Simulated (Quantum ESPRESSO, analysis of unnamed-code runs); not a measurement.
## BN (F-43m):Be_B (−1), modes by finite differences (Quantum ESPRESSO)

Aim: the highest vibrational modes at Be_B in BN (F-43m), charge −1, from forces under small displacements. Model: a cell of 64 host atoms with 1 B taken out and 1 Be put in.

Program: Quantum ESPRESSO 7.5. Level of theory: Quantum ESPRESSO plane-wave DFT, PBE, GBRV 1.5 PBE potentials; relaxation and finite-displacement force constants of a defect supercell. Results are calculated unless marked as measured.

**1. The structure**

The cell holds 64 atoms: 31 B, 32 N and 1 Be. Its edges and angles: a = 7.249 Å, b = 7.249 Å, c = 7.249 Å, α = 90.0°, β = 90.0°, γ = 90.0°. It derives from BN. Nearest the centre at fractional (0.500, 0.500, 0.500): Be57 at 0.01 Å, N53 at 1.55 Å, N31 at 1.58 Å, N46 at 1.58 Å, N8 at 1.58 Å, B59 at 2.54 Å, B50 at 2.55 Å, B42 at 2.55 Å. The cell carries charge −1.

The host's cell was relaxed beforehand at this level; the supercell's shortest repeat is 7.2 Å, and it is sampled at the zone centre.

**2. Relaxation**

Harmonic modes want a structure without forces; the start is slightly displaced and has no symmetry.

pw.in

```
&CONTROL
  calculation = 'relax'
  prefix = 'pwscf'
  outdir = './tmp'
  pseudo_dir = './pseudo'
  tprnfor = .true.
  disk_io = 'low'
  nstep = 90
  forc_conv_thr = 0.00047
  etot_conv_thr = 0.0001
/
&SYSTEM
  ibrav = 0
  nat = 64
  ntyp = 3
  ecutwfc = 45
  ecutrho = 360
  nbnd = 137
  occupations = 'smearing'
  smearing = 'fd'
  degauss = 0.00073499
  tot_charge = -1
  nosym = .true.
/
&ELECTRONS
  conv_thr = 6d-08
  electron_maxstep = 100
  mixing_beta = 0.5
/
&IONS
  ion_dynamics = 'bfgs'
/
ATOMIC_SPECIES
B     10.8100 b_pbe_v1.4.uspp.F.UPF
N     14.0070 n_pbe_v1.2.uspp.F.UPF
Be     9.0122 be_pbe_v1.4.uspp.F.UPF
CELL_PARAMETERS angstrom
   7.2487577821    0.0000000000    0.0000000000
   0.0000000000    0.0000000000   -7.2487577821
   0.0000000000    7.2487577821    0.0000000000
ATOMIC_POSITIONS crystal
B      0.0000025456    0.0005672790    0.0006182001
B     -0.0018429196    0.2520520341    0.2490591406
B      0.2501244564    0.0010185328    0.2527733343
B      0.2487160388    0.2492614865    0.0010136400
N      0.1252181358    0.1250605314    0.3730745638
N      0.1264388049    0.3759469535    0.1222183899
N      0.3710657616    0.1288111393    0.1223315337
N      0.3745135212    0.3744386672    0.3723772476
B      0.0003243682    0.0052079814    0.4996131800
B     -0.0011147280    0.2497655274    0.7498996360
B      0.2468336593    0.0020248692    0.7490113756
B      0.2483262569    0.2516710477    0.5021953388
N      0.1249327022    0.1262076561    0.8768300857
N      0.1247688529    0.3748680151    0.6252285857
N      0.3724649674    0.1221881594    0.6251575585
N      0.3717984625    0.3747530183    0.8767783378
B     -0.0013274076    0.4984226407    0.0041395021
B     -0.0024817126    0.7488066447    0.2501541979
B      0.2496093494    0.5001376456    0.2514131599
B      0.2513807488    0.7513981615    0.0029767637
N      0.1254203588    0.6247366409    0.3740412683
N      0.1225433145    0.8754059923    0.1238012396
N      0.3768598301    0.6277388026    0.1273698309
N      0.3733556306    0.8791229543    0.3763386502
B     -0.0009584467    0.4973988337    0.4997986822
B      0.0014265973    0.7507627015    0.7493228907
B      0.2494822656    0.5008857206    0.7531526700
B      0.2493715881    0.7502499127    0.5007296196
N      0.1245917558    0.6250238416    0.8726946385
N      0.1240820885    0.8736485509    0.6274130916
N      0.3749500391    0.6257032989    0.6263830943
N      0.3771771862    0.8737927952    0.8749888266
B      0.4973287287    0.0034934347    0.0007173920
B      0.4957882530    0.2518622383    0.2493699399
B      0.7503394777    0.0017211015    0.2546451200
B      0.7487088610    0.2489797977    0.0004250465
N      0.6246349594    0.1235463793    0.3745738642
N      0.6260758553    0.3751638515    0.1228609938
N      0.8750730198    0.1244623097    0.1228179338
N      0.8732246134    0.3746011470    0.3770115172
B      0.5001848037    0.0002454417    0.4987769732
B      0.4958660235    0.2492491683    0.7476587558
B      0.7455953135    0.0036132325    0.7517519040
B      0.7515659342    0.2483880181    0.4982503960
N      0.6252709800    0.1224151114    0.8718197966
N      0.6279833536    0.3755668204    0.6248638286
N      0.8746691841    0.1227266724    0.6229820977
N      0.8738765828    0.3766415842    0.8748940707
B      0.4987044544    0.4973987212   -0.0026440223
B      0.4996811435    0.7499724271    0.2519988010
B      0.7485630568    0.5011592974    0.2493239836
B      0.7500164699    0.7506206340   -0.0007765472
N      0.6221472877    0.6215772255    0.3733303775
N      0.6236110036    0.8743019638    0.1228187426
N      0.8779120966    0.6254314984    0.1219911583
N      0.8736920810    0.8734792014    0.3713558870
Be     0.4999514870    0.5015567732    0.5001478360
B      0.5009410940    0.7502957125    0.7488840212
B      0.7477066537    0.4972363571    0.7474834941
B      0.7489506381    0.7500699232    0.5006035800
N      0.6240871294    0.6236961574    0.8739488662
N      0.6243753393    0.8749540165    0.6246866146
N      0.8774345723    0.6242082776    0.6264081950
N      0.8738337904    0.8730351187    0.8721402644
K_POINTS gamma
```

On the command line:

```sh
$ OMP_NUM_THREADS=1 mpirun -n 4 pw.x -in pw.in > pw.out
```

Output:

```text
[shortened: banners, details of potentials and solvers, and blank lines are left out]
     gamma-point specific algorithms are used
     bravais-lattice index     =            0
     lattice parameter (alat)  =      13.6982  a.u.
     unit-cell volume          =    2570.3210 (a.u.)^3
     number of atoms/cell      =           64
     number of atomic types    =            3
     number of electrons       =       258.00
     number of Kohn-Sham states=          137
     kinetic-energy cutoff     =      45.0000  Ry
     charge density cutoff     =     360.0000  Ry
     scf convergence threshold =      6.0E-08
     mixing beta               =       0.5000
     number of iterations used =            8  plain     mixing
     energy convergence thresh.=      1.0E-04
     force convergence thresh. =      4.7E-04
     Exchange-correlation=  SLA  PW   PBX  PBC
                           (   1   4   3   4   0   0   0)
     nstep                     =           90
     crystal axes: (cart. coord. in units of alat)
               a(1) = (   1.000000   0.000000   0.000000 )
               a(2) = (   0.000000   0.000000  -1.000000 )
               a(3) = (   0.000000   1.000000   0.000000 )
     PseudoPot. # 1 for B  read from file:
     b_pbe_v1.4.uspp.F.UPF
     Pseudo is Ultrasoft + core correction, Zval =  3.0
     PseudoPot. # 2 for N  read from file:
     n_pbe_v1.2.uspp.F.UPF
     Pseudo is Ultrasoft + core correction, Zval =  5.0
     PseudoPot. # 3 for Be read from file:
     be_pbe_v1.4.uspp.F.UPF
     Pseudo is Ultrasoft, Zval =  4.0
[...]
atomic species   valence    mass     pseudopotential
     B                 3.00    10.81000     B ( 1.00)
     N                 5.00    14.00700     N ( 1.00)
     Be                4.00     9.01220     Be( 1.00)
     No symmetry found
     site n.     atom                  positions (alat units)
         1        B      tau(   1) = (   0.0000025   0.0006182  -0.0005673  )
         2        B      tau(   2) = (  -0.0018429   0.2490591  -0.2520520  )
[...]
number of k points=     1  Fermi-Dirac smearing, width (Ry)=  0.0007
                       cart. coord. in units 2pi/alat
        k(    1) = (   0.0000000   0.0000000   0.0000000), wk =   2.0000000
     Dense  grid:   148350 G-vectors     FFT dimensions: (  90,  90,  90)
     Smooth grid:    52472 G-vectors     FFT dimensions: (  60,  60,  60)
     starting charge     256.9908, renormalised to     258.0000
     Self-consistent Calculation
     iteration #  1     ecut=    45.00 Ry     beta= 0.50
     total energy              =    -873.76302936 Ry
     estimated scf accuracy    <       7.36868670 Ry
     iteration #  2     ecut=    45.00 Ry     beta= 0.50
[...]
total energy              =    -875.32932520 Ry
     estimated scf accuracy    <       0.00000027 Ry
     iteration # 12     ecut=    45.00 Ry     beta= 0.50
[...]
k = 0.0000 0.0000 0.0000 (  6567 PWs)   bands (ev):
   -84.0916  -9.1303  -7.2968  -7.2713  -7.2061  -7.1861  -7.1632  -6.9215
    -5.6585  -5.6311  -5.6143  -5.5763  -5.5597  -5.5458  -5.5258  -5.5021
[...]
the Fermi energy is    11.5635 ev
!    total energy              =    -875.32932519 Ry
     estimated scf accuracy    <       0.00000004 Ry
[...]
convergence has been achieved in  12 iterations
     Forces acting on atoms (cartesian axes, Ry/au):
     atom    1 type  1   force =    -0.00915831   -0.01396188    0.01468258
     atom    2 type  1   force =     0.01820331   -0.00189276    0.00779205
[...]
Total force =     0.407522     Total SCF correction =     0.000065
[...]
number of scf cycles    =   1
     number of bfgs steps    =   0
     energy             new  =    -875.3293251898 Ry
     new trust radius        =       0.1753890031 bohr
[...]
ATOMIC_POSITIONS (crystal)
B               -0.0006660340       -0.0005045856       -0.0004010513
B               -0.0005140328        0.2514831952        0.2489209642
[...]
Self-consistent Calculation
[...]
k = 0.0000 0.0000 0.0000 (  6567 PWs)   bands (ev):
[...]
the Fermi energy is    11.5621 ev
!    total energy              =    -875.41831429 Ry
[...]
convergence has been achieved in   7 iterations
     Forces acting on atoms (cartesian axes, Ry/au):
[...]
Total force =     0.041035     Total SCF correction =     0.000315
[...]
number of scf cycles    =   3
     number of bfgs steps    =   2
     energy             old  =    -875.4110530751 Ry
     energy             new  =    -875.4183142902 Ry
     CASE: energy            _new < energy            _old
     new trust radius        =       0.0156245552 bohr
[...]
ATOMIC_POSITIONS (crystal)
[...]
Self-consistent Calculation
[...]
k = 0.0000 0.0000 0.0000 (  6567 PWs)   bands (ev):
[...]
the Fermi energy is    11.5617 ev
!    total energy              =    -875.42019494 Ry
[...]
convergence has been achieved in   6 iterations
     Forces acting on atoms (cartesian axes, Ry/au):
[...]
Total force =     0.008510     Total SCF correction =     0.000053
[...]
number of scf cycles    =   5
     number of bfgs steps    =   4
     energy             old  =    -875.4197676944 Ry
     energy             new  =    -875.4201949423 Ry
     CASE: energy            _new < energy            _old
     new trust radius        =       0.0028624618 bohr
[...]
ATOMIC_POSITIONS (crystal)
[...]
Self-consistent Calculation
[...]
k = 0.0000 0.0000 0.0000 (  6567 PWs)   bands (ev):
[...]
the Fermi energy is    11.5615 ev
!    total energy              =    -875.42030131 Ry
[...]
convergence has been achieved in   6 iterations
     Forces acting on atoms (cartesian axes, Ry/au):
[...]
Total force =     0.003273     Total SCF correction =     0.000024
[...]
number of scf cycles    =   7
     number of bfgs steps    =   6
     energy             old  =    -875.4202628904 Ry
     energy             new  =    -875.4203013057 Ry
     CASE: energy            _new < energy            _old
     new trust radius        =       0.0017791305 bohr
[...]
ATOMIC_POSITIONS (crystal)
[...]
Self-consistent Calculation
[...]
End of self-consistent calculation
          k = 0.0000 0.0000 0.0000 (  6567 PWs)   bands (ev):
   -85.1673  -9.1126  -7.2267  -7.2263  -7.1816  -7.1813  -7.1810  -6.9300
    -5.5508  -5.5503  -5.5133  -5.5129  -5.5126  -5.5080  -5.5079  -5.5075
[...]
17.9166
     the Fermi energy is    11.5613 ev
!    total energy              =    -875.42031288 Ry
[...]
smearing contrib. (-TS)   =       0.00000000 Ry
     internal energy E=F+TS    =    -875.42031288 Ry
     The total energy is F=E-TS. E is the sum of the following terms:
     one-electron contribution =     126.47777159 Ry
     hartree contribution      =     121.38363089 Ry
     xc contribution           =    -276.88715575 Ry
     ewald contribution        =    -846.39455961 Ry
     convergence has been achieved in   6 iterations
     Forces acting on atoms (cartesian axes, Ry/au):
     atom    1 type  1   force =    -0.00007655    0.00011603   -0.00003986
     atom    2 type  1   force =     0.00022012    0.00019644   -0.00003123
[...]
Total force =     0.001758     Total SCF correction =     0.000016
     Energy error            =      1.2E-05 Ry
     Gradient error          =      3.6E-04 Ry/Bohr
     bfgs converged in   8 scf cycles and   7 bfgs steps
     (criteria: energy <  1.0E-04 Ry, force <  4.7E-04 Ry/Bohr)
     End of BFGS Geometry Optimization
     Final energy             =    -875.4203128781 Ry
Begin final coordinates
ATOMIC_POSITIONS (crystal)
B               -0.0006905904        0.0001358627       -0.0002039882
B               -0.0011417433        0.2502817817        0.2499349562
[...]
End final coordinates
   JOB DONE.
```

The job ended after 72 s (4 MPI ranks of Arm Neoverse V1, shared host; peak memory 0.74 GiB).

Step by step:

| step | energy less that of the first step (eV) |
| --- | --- |
| 0 | 0.0000 |
| 1 | -1.1120 |
| 2 | -1.2108 |
| 3 | -1.2305 |
| 4 | -1.2363 |
| 5 | -1.2373 |
| 6 | -1.2378 |
| 7 | -1.2380 |

The atoms that moved most (Å):

| atom | dx | dy | dz | length |
| --- | --- | --- | --- | --- |
| N53 | 0.067 | -0.041 | -0.077 | 0.110 |
| N31 | -0.056 | 0.040 | -0.047 | 0.083 |
| N46 | 0.024 | 0.050 | 0.054 | 0.078 |
| N8 | -0.052 | -0.033 | 0.046 | 0.077 |
| B42 | 0.044 | 0.013 | -0.008 | 0.047 |
| N7 | 0.022 | 0.008 | 0.036 | 0.043 |
| B43 | 0.026 | -0.015 | 0.029 | 0.041 |
| B12 | 0.009 | -0.037 | 0.009 | 0.039 |

First to last step the energy falls by 1.238 eV; the largest move, 0.11 Å, is that of N53.

**3. Displaced atoms**

Forces at +u and −u give one row of force constants by a central difference; the threshold is tighter, since small differences of forces are read.

5 atoms, the light atom and those nearest to it (N8, N31, N46, N53 and Be57) are moved by ±0.015 Å along x, y and z, one at a time: 30 runs. The first:

pw.in

```
&CONTROL
  calculation = 'scf'
  prefix = 'pwscf'
  outdir = './tmp'
  pseudo_dir = './pseudo'
  tprnfor = .true.
  disk_io = 'low'
/
&SYSTEM
  ibrav = 0
  nat = 64
  ntyp = 3
  ecutwfc = 45
  ecutrho = 360
  nbnd = 137
  occupations = 'smearing'
  smearing = 'fd'
  degauss = 0.00073499
  tot_charge = -1
  nosym = .true.
/
&ELECTRONS
  conv_thr = 1d-09
  electron_maxstep = 100
  mixing_beta = 0.5
  startingpot = 'file'
  startingwfc = 'file'
/
ATOMIC_SPECIES
B     10.8100 b_pbe_v1.4.uspp.F.UPF
N     14.0070 n_pbe_v1.2.uspp.F.UPF
Be     9.0122 be_pbe_v1.4.uspp.F.UPF
CELL_PARAMETERS angstrom
   7.2487577821    0.0000000000    0.0000000000
   0.0000000000    0.0000000000   -7.2487577821
   0.0000000000    7.2487577821    0.0000000000
ATOMIC_POSITIONS crystal
B     -0.0006905904    0.0001358627   -0.0002039882
B     -0.0011417433    0.2502817817    0.2499349562
[... 5 atom lines left out ...]
N      0.3693436294    0.3681122151    0.3677950690
[... 22 atom lines left out ...]
N      0.3672810583    0.6322175495    0.6318833526
[... 14 atom lines left out ...]
N      0.6313611289    0.3680751048    0.6318223846
[... 6 atom lines left out ...]
N      0.6313883466    0.6321987208    0.3677287464
[... 3 atom lines left out ...]
Be     0.4993419123    0.5002037332    0.4998253763
[... 1 atom line left out ...]
B      0.7490352302    0.4974393924    0.7495077469
[... 4 atom lines left out ...]
N      0.8742413748    0.8750618684    0.8747443411
K_POINTS gamma
```

Output:

```text
[shortened: banners, details of potentials and solvers, and blank lines are left out]
[banner, memory and clock lines left out]
     gamma-point specific algorithms are used
     bravais-lattice index     =            0
     lattice parameter (alat)  =      13.6982  a.u.
     unit-cell volume          =    2570.3210 (a.u.)^3
     number of atoms/cell      =           64
     number of atomic types    =            3
     number of electrons       =       258.00
     number of Kohn-Sham states=          137
     kinetic-energy cutoff     =      45.0000  Ry
     charge density cutoff     =     360.0000  Ry
     scf convergence threshold =      1.0E-09
     mixing beta               =       0.5000
     number of iterations used =            8  plain     mixing
     Exchange-correlation=  SLA  PW   PBX  PBC
                           (   1   4   3   4   0   0   0)
     crystal axes: (cart. coord. in units of alat)
               a(1) = (   1.000000   0.000000   0.000000 )
[...]
The initial density is read from file :
     ./tmp/pwscf.save/charge-density
     Self-consistent Calculation
     iteration #  1     ecut=    45.00 Ry     beta= 0.50
     total energy              =    -875.41648252 Ry
     estimated scf accuracy    <       0.01600494 Ry
     iteration #  2     ecut=    45.00 Ry     beta= 0.50
[...]
total energy              =    -875.42000643 Ry
     estimated scf accuracy    <          8.5E-09 Ry
     iteration #  8     ecut=    45.00 Ry     beta= 0.50
[...]
k = 0.0000 0.0000 0.0000 (  6567 PWs)   bands (ev):
   -85.1435  -9.1126  -7.2273  -7.2269  -7.1817  -7.1811  -7.1793  -6.9300
[...]
the Fermi energy is    11.5628 ev
!    total energy              =    -875.42000643 Ry
     estimated scf accuracy    <          9.9E-10 Ry
[...]
convergence has been achieved in   8 iterations
     Forces acting on atoms (cartesian axes, Ry/au):
     atom    1 type  1   force =    -0.00015640    0.00012499   -0.00004899
[...]
Total force =     0.024022     Total SCF correction =     0.000086
```

Wall time 10 s (4 MPI ranks); peak memory 0.44 GiB; 40 s of CPU time.

Force on Be57 when it is itself moved (eV/Å):

| move | Fx | Fy | Fz |
| --- | --- | --- | --- |
| −x | 0.3402 | -0.0027 | 0.0069 |
| +x | -0.3450 | -0.0025 | 0.0067 |
| −y | -0.0027 | 0.3400 | 0.0069 |
| +y | -0.0024 | -0.3451 | 0.0067 |
| −z | -0.0024 | -0.0025 | 0.3494 |
| +z | -0.0026 | -0.0027 | -0.3358 |

The 30 runs took 5.2 min together.

**4. The modes**

The force constants among the moved atoms are symmetrised, corrected on the diagonal by the sum over all atoms, weighted by the masses and diagonalised.

Frequencies (cm⁻¹): 622, 622, 622, 833, 833, 833, 862, 885, 885, 885, 885, 885, 962, 962, 962.

The highest, neighbours within 1.3 cm⁻¹ together:

| mode (cm⁻¹) | modes | mostly on | share |
| --- | --- | --- | --- |
| 962 | 3 | Be57 | 0.56 |
| 885 | 5 | 4 N atoms | 1.00 |
| 862 | 1 | 4 N atoms | 1.00 |
| 833 | 3 | 4 N atoms | 1.00 |

**5. Results**

| Quantity | Value |
| --- | --- |
| atoms displaced | 5 |
| highest modes | 962 (3 modes), 885 (5 modes), 862, 833 (3 modes) cm⁻¹ |
| highest mode lies on | Be57, share 0.56 |

**Reading.** The highest mode lies at 962 cm⁻¹, with a share of 0.56 on Be57. In the relaxed cell the nearest neighbours of Be57 are N31 at 1.66 Å, N53 at 1.66 Å and N46 at 1.66 Å. The host's spectrum isn't part of this session; modes inside it are discrete here only because the other atoms are held. The runs told in this session's steps took 6.4 min of wall time together, on 4 MPI ranks. Limits: harmonic modes at zero temperature, one cell at the zone centre, and PBE's own bond lengths, which move frequencies by a few per cent; hydrogen in a bridge or a short hydrogen bond is strongly anharmonic, and modes on the outer displaced atoms depend on the cut.

[Logs are printed without paths, hosts, clocks, repeated set-up lines and the standing remarks that a program may print on its own settings, such as how far it seeks lower states.]

[Hosts, paths, dates, database ids (printed as entryN), source tags and the programs' standing remarks are cut or masked in the printed files.]
